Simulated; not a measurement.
# Simulated STM of Pt(110)-(1x2)-Sn surface alloy, part 2 of 3

What would an STM show on Pt(110)-(1x2)-Sn surface alloy at several biases?

Plane-wave DFT, PBE-D3(BJ), built-in PAW (the session's first sound run).

So far, work function, upper face (eV): step 2 (relaxing the slab) 4.51.

## (3) Band densities for the images

This step: plane-wave DFT, PBE-D3(BJ), built-in PAW; Tersoff-Hamann images.

In the Tersoff-Hamann model the current follows the density of the states between the Fermi level and the bias, at the tip's place. That density is a faint tail, so the mesh is dense, empty bands are added and converged tightly, and narrow windows give the spectrum.

File input.yaml:

```yaml
crystal:
  lattice:
    - [7.84, 0.0, 0.0]
    - [0.0, 2.7718585823, 0.0]
    - [0.0, 0.0, 22.8917171645]
  atoms:
    - { symbol: Pt, position: [0.0, 0.0, 0.3713133418] }
    - { symbol: Pt, position: [0.5, 0.0, 0.3713133418] }
    - { symbol: Pt, position: [0.25, 0.5, 0.4318561696] }
    - { symbol: Pt, position: [0.75, 0.5, 0.4318561696] }
    - { symbol: Pt, position: [0.0, 0.0, 0.4906594377] }
    - { symbol: Pt, position: [0.5, 0.0, 0.4946522868] }
    - { symbol: Pt, position: [0.2629096843, 0.5, 0.5606528705] }
    - { symbol: Pt, position: [0.7370903157, 0.5, 0.5606528705] }
    - { symbol: Pt, position: [0.0, 0.0, 0.606380988] }
    - { symbol: Sn, position: [0.5, 0.0, 0.6284947323] }
kpoints:
  mp_grid: { grid: [8, 22, 1] }
hamiltonian:
  xc: pbe
  dispersion: d3bj
scf:
  occupations: { method: fermi_dirac, width: 0.05 }
  convergence: { dr2_threshold: 1.0e-09 }
  n_extra_bands: 22
efield:
  axis: 3
  dipole_correction: true
  ramp_position: 0.97
  ramp_width: 0.06
output:
  band_densities:
    - { e_range: [-0.2, 0] }
    - { e_range: [-0.7, 0] }
    - { e_range: [-1.5, 0] }
    - { e_range: [0, 0.2] }
    - { e_range: [0, 0.7] }
    - { e_range: [0, 1.5] }
    - { e_range: [-2.0, -1.8] }
    - { e_range: [-1.8, -1.6] }
    - { e_range: [-1.6, -1.4] }
    - { e_range: [-1.4, -1.2] }
    - { e_range: [-1.2, -1.0] }
    - { e_range: [-1.0, -0.8] }
    - { e_range: [-0.8, -0.6] }
    - { e_range: [-0.6, -0.4] }
    - { e_range: [-0.4, -0.2] }
    - { e_range: [0.2, 0.4] }
    - { e_range: [0.4, 0.6] }
    - { e_range: [0.6, 0.8] }
    - { e_range: [0.8, 1.0] }
    - { e_range: [1.0, 1.2] }
    - { e_range: [1.2, 1.4] }
    - { e_range: [1.4, 1.6] }
    - { e_range: [1.6, 1.8] }
    - { e_range: [1.8, 2.0] }
  band_residual_tolerance: 0.0001
  dos: { projected: true, e_range: [-5, 4] }
  write_potential: true
  write_density: true
  volumetric_format: npy
```

Run with:

```console
dft run input.yaml --threads 4 --pin off --max-ram 6144MiB --backend cpu --events-out ev --progress --plain --runs-dir out
```

Numbers of over 12 decimals in the logs are rounded to 6 here.

What it wrote:

```text
[...]
Crystal: 10 atoms, lattice volume = 497.468 Å³
Basis set: ecut = 420 eV, 9751 PW (Γ)
Bands: 110, of which v1, the nominal top of the filled ones, is band 88 counted from 1 (87 counted from 0)
Symmetry: 4 space group operations
[...]
k-points: 60 of 176
[...]
SCF iter   1: F=—  HF=-118733.062679 eV  |F-HF|=—  |Δ(HF+E_count)|=         —  Δρ=8.39e-3  dr2=3.07e0  ethr=1.77e-3  p=0.071 e·Å  D=2.59e-2 V/Å  ΔV_dip=-0.59 eV  dr2_dipole=8.79e-1  V_vac-E_F(+/−)=4.44/5.04 eV  ⟨swp⟩=8.1  Hψ=29311  notcnv=0  defer=363
[...]
SCF iter  14: F=-118732.997381 eV  HF=-118732.997381 eV  |F-HF|=0.00e0  |Δ(HF+E_count)|=  8.44e-10  Δρ=1.61e-7  dr2=3.18e-10  ethr=1.00e-12  p=0.090 e·Å  D=3.27e-2 V/Å  ΔV_dip=-0.75 eV  dr2_dipole=1.45e-11  V_vac-E_F(+/−)=4.50/5.25 eV  ⟨swp⟩=4.3  Hψ=13418  notcnv=0
SCF 1 converged in 14 iterations: F = -118732.997381 eV  dr2 = 3.18e-10
[...]
WARN: The output density's exchange-correlation potential varies sharply where the density is thin. Do not read a vacuum level from v_tot or v_xc, or from such a field of the output density. On a cell that repeats whose density bears no net charge and no dipole along the vacuum's axis use v_es (v_loc + v_h of the components); under efield.dipole_correction with no amplitude use v_es + v_field, which holds any externa [...]
SCF converged after 14 iterations
Free energy (F): -118732.997381 eV
[...]
Internal energy: -118732.874391 eV  (E = F + TS)
E sigma→0 (E₀):  -118732.935886 eV
Entropy (-TS):   -0.122990 eV (-12.299 meV/atom)
Fermi energy:    3.612982 eV
Dipole field:    D = 0.032716 V/Å  (p = 0.089944 e·Å, saw-weighted, corrected)
Work function:   Φ+ = 4.5010 eV   Φ− = 5.2499 eV
[...]
--- Band table (eV; the first three rows and the last of 60) ---
  k-point 0: bands = [... 84 lower, 3.0335, 3.1184, 3.1869, 3.3209, 3.5165, 3.5987, 3.6364, 3.7613, ... 18 higher]
  k-point 1: bands = [... 84 lower, 2.9344, 3.0728, 3.2168, 3.3141, 3.4116, 3.4947, 3.6771, 3.7890, ... 18 higher]
  k-point 2: bands = [... 84 lower, 2.8624, 3.0175, 3.0217, 3.2406, 3.4242, 3.5160, 3.6057, 3.7953, ... 18 higher]
  k-point 59: bands = [... 84 lower, 3.7976, 3.9170, 3.9440, 3.9722, 5.4532, 5.5138, 5.6107, 5.8021, ... 18 higher]
--- Band densities, each state counted as filled ---
  window                                       electrons  max residual (eV)  cut levels
  e_range: [-0.2, 0]                            2.977273             5.1e-6           0
  e_range: [-0.7, 0]                           10.806818             5.1e-6           0
  e_range: [-1.5, 0]                           23.613636             5.1e-6           0
  e_range: [0, 0.2]                             2.965909             4.9e-5           0
  e_range: [0, 0.7]                             6.284091             4.9e-5           0
  e_range: [0, 1.5]                             9.102273             4.9e-5           0
  e_range: [-2, -1.8]                           3.386364             1.3e-6           0
  e_range: [-1.8, -1.6]                         2.784091             1.4e-6           0
  e_range: [-1.6, -1.4]                         3.045455             1.8e-6           0
  e_range: [-1.4, -1.2]                         3.170455             1.8e-6           0
  e_range: [-1.2, -1]                           3.136364             1.8e-6           0
  e_range: [-1, -0.8]                           3.352273             1.6e-6           0
  e_range: [-0.8, -0.6]                         2.988636             1.7e-6           0
  e_range: [-0.6, -0.4]                         3.125000             1.8e-6           0
  e_range: [-0.4, -0.2]                         3.522727             1.9e-6           0
  e_range: [0.2, 0.4]                           1.931818             4.6e-5           0
  e_range: [0.4, 0.6]                           0.886364             4.0e-5           0
  e_range: [0.6, 0.8]                           0.863636             3.9e-5           0
  e_range: [0.8, 1]                             0.693182             4.0e-5           0
  e_range: [1, 1.2]                             0.636364             4.4e-5           0
  e_range: [1.2, 1.4]                           0.647727             4.0e-5           0
  e_range: [1.4, 1.6]                           0.636364             4.2e-5           0
  e_range: [1.6, 1.8]                           0.795455             4.2e-5           0
  e_range: [1.8, 2]                             0.727273             4.8e-5           0
```

Wall time 3.1 min (4 threads of Arm Neoverse V1, shared host); peak memory 3.6 GiB; 12 min of CPU time.

This step gave:

```yaml
energy_at_zero_smearing: -118732.9359 eV
work_function_upper_face: 4.501 eV
dipole_along_the_normal: 0.08994 e·Å
decay_constant_at_minus_0p2_v: 1.121 Å⁻¹
decay_constant_at_minus_0p7_v: 1.178 Å⁻¹
decay_constant_at_minus_1p5_v: 1.223 Å⁻¹
decay_constant_at_plus_0p2_v: 1.174 Å⁻¹
decay_constant_at_plus_0p7_v: 1.134 Å⁻¹
decay_constant_at_plus_1p5_v: 1.082 Å⁻¹
step_between_the_vacuum_levels: -0.7489 eV
```

Tip height over the top atom over a1 and a2. Constant current at the density 6.339e-05 e/Å^3, sample bias +0.7 V.

Values in Å, 12 rows by 16 columns, each cell a mean:
```
3.37 3.33 3.24 3.18 3.29 3.51 3.71 3.82 3.84 3.79 3.64 3.43 3.22 3.19 3.28 3.35
3.37 3.32 3.23 3.17 3.29 3.51 3.71 3.81 3.84 3.78 3.63 3.42 3.21 3.18 3.27 3.35
3.35 3.31 3.22 3.15 3.27 3.49 3.70 3.80 3.83 3.77 3.62 3.41 3.20 3.17 3.25 3.33
3.34 3.29 3.20 3.13 3.25 3.48 3.68 3.79 3.82 3.76 3.61 3.39 3.18 3.15 3.24 3.32
3.33 3.28 3.19 3.12 3.24 3.47 3.67 3.79 3.81 3.75 3.60 3.38 3.17 3.14 3.23 3.31
3.32 3.27 3.18 3.11 3.24 3.46 3.67 3.78 3.81 3.75 3.59 3.37 3.16 3.13 3.22 3.30
3.32 3.28 3.19 3.12 3.24 3.47 3.67 3.78 3.81 3.75 3.59 3.38 3.16 3.13 3.22 3.30
3.33 3.29 3.20 3.13 3.25 3.48 3.68 3.79 3.81 3.76 3.60 3.39 3.17 3.14 3.23 3.31
3.35 3.30 3.21 3.14 3.26 3.49 3.69 3.80 3.82 3.77 3.61 3.40 3.19 3.16 3.25 3.33
3.36 3.32 3.23 3.16 3.28 3.50 3.70 3.81 3.83 3.78 3.63 3.41 3.21 3.18 3.26 3.34
3.37 3.33 3.24 3.17 3.29 3.51 3.71 3.82 3.84 3.79 3.64 3.42 3.22 3.19 3.27 3.35
3.38 3.33 3.24 3.18 3.30 3.52 3.72 3.82 3.85 3.79 3.64 3.43 3.22 3.19 3.28 3.36
```
Columns: a1 from 0 to 0.963; rows upwards: a2 from 0 to 0.95.

Tip height over the top atom over a1 and a2. Constant current at the density 1.347e-04 e/Å^3, sample bias +1.5 V.

Ten even steps from '0' (3.10 Å) to '9' (3.86 Å):
```
111100134678999987643100111
111000134678999987643100011
111000134678999987643100011
111000124678999987642100011
111000124678999987642100011
110000124678999987642100001
110000124678999987642100001
110000024578999987542000001
110000024578999987542000001
110000024578999987542000001
110000024578999987542000001
110000024578999987542000001
110000124678999987642100001
110000124678999987642100001
111000124678999987642100011
111000124678999987642100011
111000134678999987643100011
111000134678999987643100011
111100134678999987643100111
111100134678999987643100111
```
Columns: a1 from 0 to 0.963; rows upwards: a2 from 0 to 0.95.

Tip height over the top atom over a1 and a2. Constant current at the density 1.737e-05 e/Å^3, sample bias -0.2 V.

Ten even steps from '_' (3.38 Å) to '@' (3.65 Å):
```
****++==--::....::==**%%@@@@@@@@%%**==::....::--==++**
****++==--......::==**##@@@@@@@@##**==::......--==++**
****++==--......::==++##%%@@@@%%##++==::......--==++**
**++++==::..__..::--++##%%@@@@%%##++--::..__..::==++++
**++++==::..____..--++**##%%%%##**++--..____..::==++++
++++==--::..____..--==**##%%%%##**==--..____..::--==++
++++==--::..____..::==++**####**++==::..____..::--==++
++++==--::..______::--++**####**++--::______..::--==++
++++==--::..______::--++********++--::______..::--==++
++++==--::________::--++********++--::________::--==++
++++==--::..______::--++********++--::______..::--==++
++++==--::..______::--++**####**++--::______..::--==++
++++==--::..____..::==++**####**++==::..____..::--==++
++++==--::..____..--==**##%%%%##**==--..____..::--==++
**++++==::..____..--++**##%%%%##**++--..____..::==++++
**++++==::..__..::--++##%%@@@@%%##++--::..__..::==++++
****++==--......::==++##%%@@@@%%##++==::......--==++**
****++==--......::==**##@@@@@@@@##**==::......--==++**
****++==--::....::==**%%@@@@@@@@%%**==::....::--==++**
****++==--::....::==**%%@@@@@@@@%%**==::....::--==++**
```
Columns: a1 from 0 to 0.963; rows upwards: a2 from 0 to 0.95.

Tip height over the top atom over a1 and a2. Constant current at the density 8.059e-05 e/Å^3, sample bias -1.5 V.

Ten even steps from '0' (3.15 Å) to '9' (3.83 Å):
```
111000134678999987643100011
110000134678999987643100001
110000134678999987643100001
110000124678999987642100001
100000124578999987542100000
000000124578899887542100000
000000023568899886532000000
000000023567888876532000000
000000023567888876532000000
000000023567888876532000000
000000023567888876532000000
000000023567888876532000000
000000023568899886532000000
000000124578899887542100000
100000124578999987542100000
110000124678999987642100001
110000134678999987643100001
110000134678999987643100001
111000134678999987643100011
111000134678999987643100011
```
Columns: a1 from 0 to 0.963; rows upwards: a2 from 0 to 0.95.

Density over a1 and a2. Constant height 3.5 Å over the top atom, sample bias -1.5 V.

Values in units of 1e-4 e/Å³, 12 rows by 16 columns, each cell a mean:
```
0.4 0.4 0.4 0.5 0.6 1.0 1.4 1.8 2.0 1.7 1.2 0.8 0.5 0.4 0.4 0.4
0.4 0.4 0.4 0.4 0.6 0.9 1.4 1.8 1.9 1.6 1.2 0.8 0.5 0.4 0.4 0.4
0.4 0.4 0.4 0.4 0.6 0.9 1.3 1.7 1.8 1.6 1.1 0.8 0.5 0.4 0.4 0.4
0.4 0.4 0.4 0.4 0.6 0.8 1.2 1.6 1.7 1.5 1.1 0.7 0.5 0.4 0.4 0.4
0.4 0.4 0.4 0.4 0.5 0.8 1.2 1.5 1.6 1.4 1.0 0.7 0.5 0.4 0.4 0.4
0.4 0.4 0.4 0.4 0.5 0.8 1.1 1.4 1.5 1.3 1.0 0.7 0.5 0.4 0.4 0.4
0.4 0.4 0.4 0.4 0.5 0.8 1.2 1.5 1.5 1.4 1.0 0.7 0.5 0.4 0.4 0.4
0.4 0.4 0.4 0.4 0.6 0.8 1.2 1.5 1.6 1.4 1.0 0.7 0.5 0.4 0.4 0.4
0.4 0.4 0.4 0.4 0.6 0.9 1.3 1.6 1.7 1.5 1.1 0.7 0.5 0.4 0.4 0.4
0.4 0.4 0.4 0.4 0.6 0.9 1.4 1.7 1.8 1.6 1.2 0.8 0.5 0.4 0.4 0.4
0.4 0.4 0.4 0.5 0.6 0.9 1.4 1.8 1.9 1.7 1.2 0.8 0.5 0.4 0.4 0.4
0.4 0.4 0.4 0.5 0.6 1.0 1.5 1.9 2.0 1.7 1.2 0.8 0.5 0.4 0.4 0.4
```
Columns: a1 from 0 to 0.963; rows upwards: a2 from 0 to 0.95.

The local density of states 4 A over the top atom by energy, zero at the Fermi level; values in e/(Å³ eV):

```csv
energy (eV),mean over the cell,over Sn (atom 10),over Pt (atom 9)
-1.90,5.1e-6,1.3e-5,2.7e-6
-1.70,3.8e-6,8.4e-6,2.4e-6
-1.50,9.4e-6,2.2e-5,4.3e-6
-1.30,1.0e-5,2.2e-5,5.7e-6
-1.10,1.0e-5,2.4e-5,5.7e-6
-0.90,1.9e-5,5.4e-5,4.1e-6
-0.70,1.5e-5,4.1e-5,2.3e-6
-0.50,1.6e-5,4.1e-5,3.1e-6
-0.30,1.7e-5,3.1e-5,1.0e-5
-0.10,2.8e-5,3.6e-5,3.1e-5
0.10,2.7e-5,4.1e-5,3.7e-5
0.30,3.3e-5,8.0e-5,1.6e-5
0.50,2.1e-5,4.6e-5,1.0e-5
0.70,3.1e-5,7.1e-5,1.3e-5
0.90,2.3e-5,5.7e-5,5.6e-6
1.10,3.1e-5,6.7e-5,1.1e-5
1.30,2.4e-5,5.8e-5,5.4e-6
1.50,5.0e-5,1.1e-4,1.7e-5
1.70,3.7e-5,7.7e-5,1.6e-5
1.90,1.3e-4,1.1e-4,1.9e-4
```

States from -0.2 to 0 eV. Planar mean of the window's density against height over the top atom:

```csv
height over the top atom (Å),planar mean of the window's density (e/Å³)
1.50,0.00117
1.75,7.2e-4
2.00,4.3e-4
2.25,2.6e-4
2.50,1.5e-4
2.75,8.9e-5
3.00,5.2e-5
3.25,3.0e-5
3.50,1.7e-5
3.75,1.0e-5
4.00,5.7e-6
4.25,3.2e-6
4.50,1.8e-6
4.75,1.0e-6
5.00,5.9e-7
5.25,3.3e-7
5.50,1.9e-7
5.75,1.1e-7
6.00,6.0e-8
6.25,3.4e-8
6.50,1.9e-8
6.75,1.1e-8
7.00,6.1e-9
```

Projected DOS per atom over height of the atomic layer and energy from the Fermi level. Layers: Pt2 Pt2 Pt2 Pt2 Pt Sn from below.

Values in states/eV, 22 rows by 6 columns, each cell a mean:
```
0.13 0.16 0.20 0.17 0.09 0.42
0.19 0.22 0.22 0.22 0.13 0.64
0.27 0.26 0.23 0.29 0.20 0.65
0.26 0.21 0.21 0.21 0.26 0.51
0.26 0.30 0.21 0.24 0.29 0.45
0.27 0.27 0.22 0.23 0.25 0.59
0.26 0.25 0.26 0.25 0.29 0.52
0.35 0.32 0.31 0.33 0.35 0.65
0.54 0.48 0.53 0.49 0.67 0.52
1.99 1.70 1.58 0.82 1.47 0.35
2.52 1.81 1.53 1.00 1.49 0.40
2.29 1.53 1.23 1.48 2.23 0.58
2.14 1.41 1.35 1.71 2.05 0.47
1.98 1.19 1.38 1.70 1.73 0.33
2.25 1.26 1.44 1.72 2.28 0.32
1.91 1.09 1.32 1.17 1.50 0.29
1.61 1.38 1.36 1.26 1.56 0.54
2.03 1.78 1.75 2.15 2.01 0.60
1.72 1.72 1.54 1.76 1.41 0.60
1.21 1.72 1.15 1.62 1.33 0.47
1.13 1.76 1.43 1.58 1.45 0.35
0.64 1.42 1.21 1.55 1.43 0.34
```
Columns: height of the atomic layer (Å) from 8.5 to 14.4 (not evenly spaced); rows upwards: energy from the Fermi level (eV) from -4.97 to 3.92.

Band density in the ca plane at fractional y = 0.000, with atoms of Pt and Sn within 0.2 Å of it.

Ten steps, logarithmic in the rise over the least value, from '0' (0.00 Å⁻³) to '9' (0.17 Å⁻³), each cell a mean:
```
01357899973489998516877764210000000000000000
01246788751258887413566653210000000000000000
00134565421124654201244432100000000000000000
00112332112211222111122221100000000000000000
00011111122221111122111111000000000000000000
00011111112211011122111011000000000000000000
00012333111111121111111111100000000000000000
00124566420124444211111222210000000000000000
00135788852147776411111233211000000000000000
00246899973258887521111013321000000000000000
00246899973257887521111013321000000000000000
00236899962258887421111123321000000000000000
00135677641135665311111233210000000000000000
00123454211112232111111122110000000000000000
00012221112211111111111111000000000000000000
00001111122211001122111110000000000000000000
00012221112211111112111111000000000000000000
00123444211112443111233322100000000000000000
01235677631146776312455543210000000000000000
01246899862379998514777654210000000000000000
01357999973489999616888874310000000000000000
```
Columns run along c (16.0 Å, from fractional 0.27 to 0.97 of the cell), rows up along a (7.8 Å). Atoms in or near the plane, at fractional coordinates: Pt at (0.37, 0.00), Pt at (0.37, 0.50), Pt at (0.49, 0.00), Pt at (0.49, 0.50), Pt at (0.61, 0.00), Sn at (0.63, 0.50).

Band density in the ca plane at fractional y = 0.000, with atoms of Pt and Sn within 0.2 Å of it.

Ten steps, logarithmic in the rise over the least value, from '0' (-0.04 × 1e-1 Å⁻³) to '9' (9.43 × 1e-1 Å⁻³), each cell a mean:
```
01235788862268887415887753110000000000000000
01134677641247875313666642110000000000000000
01123454321124553211344432110000000000000000
00112222111111222111122221110000000000000000
00111111122211111122111111100000000000000000
00111111122211111122111111110000000000000000
01112332111111121111111111111000000000000000
01124555421123443111111222211000000000000000
11246788752135765321111233221100000000000000
11357999974257777531111023321100000000000000
11357999984268788632111013321100000000000000
11246889863146776421111123321100000000000000
11235677531124554211111223211100000000000000
01123443211112232111111122111000000000000000
01112221112211111112111111110000000000000000
00111111122211111122111111100000000000000000
00111221112211111111112211100000000000000000
01112343211112332111223321110000000000000000
01124566531135664212555542110000000000000000
01235788752257886314777753110000000000000000
01235788862368887415787653110000000000000000
```
Columns run along c (16.0 Å, from fractional 0.27 to 0.97 of the cell), rows up along a (7.8 Å). Atoms in or near the plane, at fractional coordinates: Pt at (0.37, 0.00), Pt at (0.37, 0.50), Pt at (0.49, 0.00), Pt at (0.49, 0.50), Pt at (0.61, 0.00), Sn at (0.63, 0.50).

Band density in the ca plane at fractional y = 0.000, with atoms of Pt and Sn within 0.2 Å of it.

Ten steps, logarithmic in the rise over the least value, from '0' (0.0 Å⁻³) to '9' (1.4 Å⁻³), each cell a mean:
```
12246899973368987436999864221111111111111111
12235788852257886325788753221111111111111111
11234566532235554223455543211111111111111111
11223333222222332222233332211111111111111111
11122222223322222232222222111111111111111111
11122222223322222232222222211111111111111111
11223333222222332222222222221111111111111111
11234566532234554222222333322111111111111111
12246789853246876432222344332111111111111111
12357999974367887632222134432211111111111111
12357999984368888642222024432211111111111111
12346899963257886532222234432111111111111111
12235677642235764322222344322111111111111111
11223454322223443222222233221111111111111111
11122232222222222222222222211111111111111111
11122222223322222233222222111111111111111111
11122332223322222222223322111111111111111111
11223454322223443222344432211111111111111111
11235677642246775324667653211111111111111111
12246899963368987436998863221111111111111111
12246899974368987436899864221111111111111111
```
Columns run along c (16.0 Å, from fractional 0.27 to 0.97 of the cell), rows up along a (7.8 Å). Atoms in or near the plane, at fractional coordinates: Pt at (0.37, 0.00), Pt at (0.37, 0.50), Pt at (0.49, 0.00), Pt at (0.49, 0.50), Pt at (0.61, 0.00), Sn at (0.63, 0.50).

By hand: a state at energy E under a flat barrier decays with κ = 0.512 √(barrier in eV) Å⁻¹. For the window at +0.2 V the mean barrier is 4.50 − (+0.10) = 4.40 eV, so κ = 1.07 Å⁻¹ for states at the zone centre; the fit gives 1.17 Å⁻¹. It is larger, as for states with momentum along the surface, which decay faster.

Over the biases and setpoints the corrugation runs from 0.28 to 0.76 Å.

[end of part 2 of 3]

[Logs are printed without paths, hosts, clocks, repeated set-up lines and the standing remarks that a program may print on its own settings, such as how far it seeks lower states.]

[Hosts, paths, dates, database ids (printed as entryN), source tags and the programs' standing remarks are cut or masked in the printed files.]
